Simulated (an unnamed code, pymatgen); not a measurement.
## An unknown phase: cell and symmetry from its lines

The list is the powder pattern of one crystalline phase, taken with Cr Kα (mean) X-rays, λ = 2.291 Å. It contains Pb, Ca and Al. Its calculated density is 6.00 g/cm³.

Calculated pattern (pymatgen): kinematic powder X-ray diffraction, neutral independent atoms without anomalous dispersion, Lorentz-polarisation factor of an unpolarised beam without monochromator, no thermal factor. In this Laue class inequivalent planes fall at the same angle; a line is named by one strong member, which may differ between radiations. Listed are lines of intensity 2 or more between 10° and 130°.

2θ in degrees (relative intensity): 33.418 (23), 34.756 (25), 37.808 (100), 48.984 (32), 59.733 (36), 64.326 (35), 70.202 (3.4), 70.997 (24), 72.896 (18), 73.360 (4.2), 80.776 (8.5), 83.049 (2.7), 93.596 (16), 99.048 (3.7), 101.646 (21), 102.100 (15), 106.284 (14), 109.614 (13), 112.021 (2.2), 119.204 (13), 123.966 (35), 127.280 (2.8), 127.665 (3.1)

Find the lattice, the cell and the symmetry.

The lines index on hexagonal axes, where 1/d² = 4(h² + hk + k²)/(3a²) + l²/c². Least squares over the listed lines gives 4/(3a²) = 0.062996 and 1/c² = 0.016996 Å⁻².

| 2θ (°) | 1/d² obs | hkl | 1/d² calc |
| --- | --- | --- | --- |
| 33.418 | 0.06300 | 100 | 0.06300 |
| 34.756 | 0.06798 | 002 | 0.06798 |
| 37.808 | 0.07999 | 011 | 0.07999 |
| 48.984 | 0.13098 | 012 | 0.13098 |
| 59.733 | 0.18899 | 110 | 0.18899 |
| 64.326 | 0.21596 | 103 | 0.21596 |
| 70.202 | 0.25199 | 200 | 0.25199 |
| 70.997 | 0.25697 | 112 | 0.25697 |
| 72.896 | 0.26898 | 201 | 0.26898 |
| 73.360 | 0.27193 | 004 | 0.27193 |
| 80.776 | 0.31997 | 202 | 0.31997 |
| 83.049 | 0.33493 | 014 | 0.33493 |
| 93.596 | 0.40495 | 203 | 0.40495 |
| 99.048 | 0.44097 | 210 | 0.44097 |

(The table shows the first 14 lines; the rest index alike.) Cell: a = 4.6006 Å, c = 7.6706 Å; volume 140.6 Å³.

In the true structure no condition holds for general hkl: the lattice is primitive. The space group sets no further condition on zones or rows. Absences alone leave P3, P-3, P312, P321, P3m1, P31m, P-31m, P-3m1, P6, P-6, P6/m, P622, P6mm, P-6m2, P-62m and P6/mmm; intensities must choose among them. The listed lines don't settle it: they also obey conditions that the true group lacks (for one, 00l: l=2n), since the lines that break them are weak, overlapped or out of range. Groups such as P6_3, P6_3/m and P6_322, each with conditions of its own, can't be excluded from this list.

The cell's mass is ρV/1.6605 = 508 u, which 1 × CaAl2Pb2 (508.44 u each) matches.

The structure behind the pattern is CaAl₂Pb₂ in P-3m1 (no. 164):

| site | atom | x | y | z |
| --- | --- | --- | --- | --- |
| 2d | Pb | 2/3 | 1/3 | 0.7564 |
| 1a | Ca | 0 | 0 | 0 |
| 2d | Al | 2/3 | 1/3 | 0.3790 |

The structure is made up (other elements in a known structure type) and was relaxed with DFT (PBE) in that symmetry; it need not be stable.

Wall times of the underlying runs (CaAl2Pb2), all on 4 threads of Arm Neoverse V2, shared host:

| program | run | level | atoms | k-mesh | cutoff | wall time |
| --- | --- | --- | --- | --- | --- | --- |
| pymatgen | X-ray powder pattern | – | – | – | – | 1.4 s |
| unnamed code | cell relaxation | PBE | 5 | 7×7×4 | 420 eV | 10 s |

[A formula made up here can match a known compound.]
